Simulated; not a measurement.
# Calculated records

```
Li2TlBr3: relaxing a made-up structure
1.0
    -2.16155    2.80175    6.79829
     2.16155   -2.80175    6.79829
     2.16155    2.80175   -6.79829
Tl Br Li
1 3 2
Direct
  0.00000 0.50000 0.50000
  0.50000 0.00000 0.50000
  0.20207 0.20207 0.00000
  0.79793 0.79793 0.00000
  0.69069 0.19069 0.50000
  0.30931 0.80931 0.50000
# method: DFT, PBE, plane-wave PAW, files of the set soft_1, scalar-relativistic, no spin, cell and ions relaxed at zero pressure; PAW set soft_1 (and 1 further level or step)
# program: unnamed code
# settings of one run: cutoff 420 eV, 8×8×8 k-mesh, Fermi-Dirac occupations, smearing width 0.05 eV, PAW set soft 1
# cost: 2 runs, 44 s in all on 4 threads of Arm Neoverse V2, shared host (the runs of this entry)
# notes: Spin-orbit coupling is left out, which can matter for elements this heavy.
# space group, relaxed: Immm
# conventional cell: a = 4.323, b = 5.604, c = 13.597 Å; α = 90.0°, β = 90.0°, γ = 90.0°
# volume per atom: 27.45 Å³ (guess 26.44)
```

[Logs are printed without paths, hosts, clocks, repeated set-up lines and the standing remarks that a program may print on its own settings, such as how far it seeks lower states.]

[Hosts, paths, dates, database ids (printed as entryN), source tags and the programs' standing remarks are cut or masked in the printed files.]
